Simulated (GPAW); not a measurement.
Computed results, one entry a study.

**STM contrast on Cl/Ag(111)**

The cell holds 5 atoms: 4 Ag and 1 Cl. Cell: a = 2.892 Å, b = 2.892 Å, c = 23.004 Å, α = 90.0°, β = 90.0°, γ = 60.0°. Vacuum lies along c.

```xyz
5
Lattice="2.8921 0.0000 0.0000 1.4460 2.5046 0.0000 0.0000 0.0000 23.0036" Properties=species:S:1:pos:R:3
Ag    0.0000    0.0000    7.0000
Ag    1.4460    0.8349    9.3614
Ag    2.8921    1.6697   11.7798
Ag    0.0000    0.0000   14.1711
Cl    1.4460    0.8349   16.3841
```

```
method                              : GPAW, PAW setups; slab in vacuum (and 1 further level or step)
program                             : GPAW 26.7.0
settings of one run                 : mode pw, cutoff 400 eV, PBE, k mesh (12, 12), fermi-dirac smearing, smearing width 0.1 eV, nbands 160, dipole on, probe 4.8 Å, height 3.5 Å, STM (-1.5, 2) V
cost                                : 2 runs, 25 min in all on 1 thread of Arm Neoverse V2, shared host (the runs of this entry)
notes                               : The images are of Tersoff-Hamann type: an s-wave tip, no tip-sample forces, heights closer than in a microscope. The in-plane lattice was kept as typed, which isn’t the functional’s own and leaves some strain; spin-orbit coupling and temperature are left out.
work function, upper and lower face : 6.350 and 4.491 eV
dipole along the normal             : -0.0743 e Å
corrugation at -1.5 V               : 0.136 Å
corrugation at 2 V                  : 0.171 Å
```

The corrugation at constant current is largest at 2 V, where the tip height varies by 0.17 Å over the cell. Negative sample bias images filled states, positive bias empty ones. The two faces differ by 1.9 eV, the step that the slab's dipole makes (e p/(ε0 A) gives 1.9 eV), so the dipole layer is needed.

[Logs are printed without paths, hosts, clocks, repeated set-up lines and the standing remarks that a program may print on its own settings, such as how far it seeks lower states.]

[Hosts, paths, dates, database ids (printed as entryN), source tags and the programs' standing remarks are cut or masked in the printed files.]
